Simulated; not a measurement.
# linear Te chain: one bond drawn out, part 4 of 4

Aim: how does the conductance of a linear Te chain fall as one bond is opened?

DFT PBE, plane waves, PAW; relaxation of a chain's period (the session's first sound run).

So far, conductance of the junction (G₀): step 4 (the open system, stretch of the bond -0.2 Å) 2.95; step 9 (stretch of the bond 1.8 Å) 0.237; step 11 (stretch of the bond 2.5 Å) 0.0406; step 12 (stretch of the bond 3.3 Å) 0.00536; step 13 (stretch of the bond 4.2 Å) 5.5e-4.

## (16) A varied input (continued)

Level of this step: DFT PBE, plane waves, PAW; transmission of a junction in a chain; changed: hamiltonian.dispersion = "d3bjatm", kpoints.mp_grid.grid = [1, 1, 5], total_charge = 1.

Table of transmission, one spin by energy, zero at the Fermi level:

energy (eV), transmission, one spin and a bar from the least value:
```
   -2.000      0.199 
   -1.895      0.206 
   -1.790      0.216 #
   -1.685      0.228 #
   -1.615      0.238 ##
   -1.510      0.253 ##
   -1.405      0.269 ###
   -1.300      0.286 ####
   -1.195      0.304 #####
   -1.090      0.324 ######
   -0.985      0.347 #######
   -0.915      0.364 ########
   -0.810      0.391 #########
   -0.705      0.420 ##########
   -0.600      0.450 ############
   -0.495      0.485 #############
   -0.390      0.527 ###############
   -0.285      0.581 ##################
   -0.215      0.625 ####################
   -0.110      0.704 #######################
   -0.005      0.786 ###########################
    0.100      0.844 ##############################
    0.170      0.852 ##############################
    0.205      0.844 ##############################
    0.310      0.777 ###########################
    0.415      0.676 ######################
    0.485      0.612 ###################
    0.590      0.542 ################
    0.695      0.508 ##############
    0.800      0.505 ##############
    0.905      0.346 #######
    1.010      0.350 #######
    1.115      0.354 #######
    1.185      0.356 #######
    1.290      0.360 #######
    1.395      0.364 ########
    1.500      0.367 ########
    1.605      0.371 ########
    1.710      0.374 ########
    1.815      0.377 ########
    1.885      0.379 ########
```

It took 72 s against 35 s for the run it varies, and the conductance is 0.787 G₀ against 0.943 G₀.

Side by side:

```tsv
quantity	this run	the run it varies	difference
transmission at the energy nearest the Fermi level, one spin	0.78603	0.94867	-0.163
conductance of the junction (G₀)	0.78704	0.94342	-0.156
```

One result that differs is the transmission at the energy nearest the Fermi level, one spin, 0.786 against 0.949.

## (17) The same system on other settings

This step: DFT PBE, plane waves, PAW; transmission of a junction in a chain; changed: output.transmission.e_range = [-1, 1], output.transmission.de = 0.1, output.transmission.temperature = 150.0.

The atoms of the transmission run (1.2 Å) are kept and the input is varied, to see whether the result depends on it.

input.yaml reads:

```yaml
crystal:
  lattice:
    - [7.5, 0.0, 0.0]
    - [0.0, 7.5, 0.0]
    - [0.0, 0.0, 34.2302853821]
  atoms:
    - { symbol: Te, position: [0.5, 0.5, 0.0] }
    - { symbol: Te, position: [0.5, 0.5, 0.080411944] }
    - { symbol: Te, position: [0.5, 0.5, 0.160823887] }
    - { symbol: Te, position: [0.5, 0.5, 0.241235831] }
    - { symbol: Te, position: [0.5, 0.5, 0.321647775] }
    - { symbol: Te, position: [0.5, 0.5, 0.402059719] }
    - { symbol: Te, position: [0.5, 0.5, 0.517528338] }
    - { symbol: Te, position: [0.5, 0.5, 0.597940281] }
    - { symbol: Te, position: [0.5, 0.5, 0.678352225] }
    - { symbol: Te, position: [0.5, 0.5, 0.758764169] }
    - { symbol: Te, position: [0.5, 0.5, 0.839176113] }
    - { symbol: Te, position: [0.5, 0.5, 0.919588056] }
kpoints:
  mp_grid: { grid: [1, 1, 4] }
scf:
  occupations: { method: fermi_dirac, width: 0.05 }
hamiltonian:
  xc: pbe
output:
  transmission:
    e_range: [-1, 1]
    de: 0.1
    kmesh: [1, 1]
    reduced_basis: true
    leads: [[11, 0]]
    temperature: 150.0
  dos: { projected: true, e_range: [-4, 3] }
  write_potential: true
  write_density: true
  volumetric_format: npy
```

On the command line:

```
$ dft run input.yaml --threads 4 --pin off --max-ram 8192MiB --backend cpu --events-out ev --progress --plain --runs-dir out
```

Numbers of over 12 decimals in the logs are rounded to 6 here.

Log:

```text
[...]
Crystal: 12 atoms, lattice volume = 1925.454 Å³
Basis set: ecut = 420 eV, 37683 PW (Γ)
Bands: 116, of which v1, the nominal top of the filled ones, is band 96 counted from 1 (95 counted from 0)
Symmetry: 16 space group operations
[...]
k-points: 3 of 4
[...]
SCF iter   1: F=—  HF=-83751.232126 eV  |F-HF|=—  |Δ(HF+E_count)|=         —  Δρ=3.20e-3  dr2=4.03e0  ethr=1.77e-3  ⟨swp⟩=6.0  Hψ=1311  notcnv=0  defer=1
[...]
SCF iter   8: F=-83751.142103 eV  HF=-83751.142103 eV  |F-HF|=3.73e-8  |Δ(HF+E_count)|=   7.38e-8  Δρ=1.65e-6  dr2=8.77e-8  ethr=5.21e-11  ⟨swp⟩=11.3  Hψ=1377  notcnv=0
SCF 1 converged in 8 iterations: F = -83751.142103 eV  dr2 = 8.77e-8
[...]
transmission: 43 of 258 steps passed
transmission: 86 of 258 steps passed
[...]
transmission: 258 of 258 steps passed
[...]
SCF converged after 8 iterations
Free energy (F): -83751.142103 eV
[...]
Internal energy: -83751.063492 eV  (E = F + TS)
E sigma→0 (E₀):  -83751.102798 eV
Entropy (-TS):   -0.078611 eV (-6.551 meV/atom)
Fermi energy:    -2.333847 eV
[...]
--- Band table (eV) ---
  k-point 0: bands = [... 92 lower, -2.8363, -2.6046, -2.5475, -2.5475, -2.1235, -2.1235, -1.9066, -1.9066, ... 16 higher]
  k-point 1: bands = [... 92 lower, -2.8805, -2.8203, -2.4935, -2.4935, -2.1757, -2.1757, -1.8713, -1.8713, ... 16 higher]
  k-point 2: bands = [... 92 lower, -2.9221, -2.9221, -2.4336, -2.4336, -2.2335, -2.2335, -1.8403, -1.8403, ... 16 higher]
--- Transmission ---
  basis      : 497 plane waves across, 43 finite elements along
  points     : 1, standing for a mesh of 1 x 1
[...]
channels       : 3.000000e0 a spin
    conductance    : none, the energies end too early or step too widely for 150 K: set another output.transmission.e_range or a lower de, or, where they end at an eighth of basis.ecutwfc, a higher one
  junction   : crystal 0 to crystal 0, -0.68 to 30.80 Å
    transmission   : 9.521841e-1 a spin
[...]
```

It took 22 s on 4 threads of Arm Neoverse V2, shared host; peak memory 3.3 GiB.

Numbers from this step:

```
energy at zero smearing                                      : -83751.1028 eV
transmission at the energy nearest the Fermi level, one spin : 0.9522
step of the lead's Hamiltonian                               : 85.2 meV
```

Table of transmission, one spin by energy, zero at the Fermi level:

```tsv
energy (eV)	transmission, one spin
-1.000	0.383
-0.900	0.410
-0.800	0.436
-0.700	0.460
-0.600	0.487
-0.500	0.521
-0.400	0.569
-0.300	0.639
-0.200	0.737
-0.100	0.854
0.000	0.952
0.100	0.971
0.200	0.884
0.300	0.743
0.400	0.622
0.500	0.552
0.600	0.543
0.700	0.352
0.800	0.355
0.900	0.359
1.000	0.363
```

It took 22 s against 35 s for the run it varies; the program gives no conductance for this window, step and temperature, so that result is lost.

The two runs compared:

```tsv
quantity	this run	the run it varies	difference
transmission at the energy nearest the Fermi level, one spin	0.95218	0.94867	0.00352
```

The transmission at the Fermi level comes to 0.952.

## (18) Outcome

```json
{
 "conductance, bond stretched by -0.2 Å": "2.95 G₀",
 "conductance, bond stretched by 0.3 Å": "2.85 G₀",
 "conductance, bond stretched by 0.7 Å": "2.13 G₀",
 "conductance, bond stretched by 1.2 Å": "0.943 G₀",
 "conductance, bond stretched by 1.8 Å": "0.237 G₀",
 "conductance, bond stretched by 2.5 Å": "0.0406 G₀",
 "conductance, bond stretched by 3.3 Å": "0.00536 G₀",
 "conductance, bond stretched by 4.2 Å": "5.5e-4 G₀",
 "mean slope of −ln G over the 4 widest gaps": "2.52 per Å, one decade in 0.91 Å"
}
```

The conductance falls from 2.95 G₀ to 5.5e-4 G₀ as the bond goes from -0.2 to 4.2 Å of stretch. If the last points tunnel through a flat barrier, the slope of 2.52 per Å, fitted over the 4 widest gaps, answers to an apparent barrier of 6.1 eV; this is no work function, since the chain's confinement and orbital character enter. The other bonds were kept at the relaxed length, so the jump to contact of a real chain is absent. Transport is coherent and elastic here: the atoms are frozen, so scattering by vibrations plays no part. Spin-orbit coupling is left out, which matters for the bands of heavy atoms. In 9 runs the program finds the step of the lead's Hamiltonian too large, so longer leads may change the transmission. One term of the program's error estimate for a conductance, of a junction or of the perfect wire, reaches 23 % in this session. The lead's cell of one atom keeps the chain straight and evenly spaced; a zigzag or dimerised form may lie lower.

[Logs are printed without paths, hosts, clocks, repeated set-up lines and the standing remarks that a program may print on its own settings, such as how far it seeks lower states.]

[Hosts, paths, dates, database ids (printed as entryN), source tags and the programs' standing remarks are cut or masked in the printed files.]
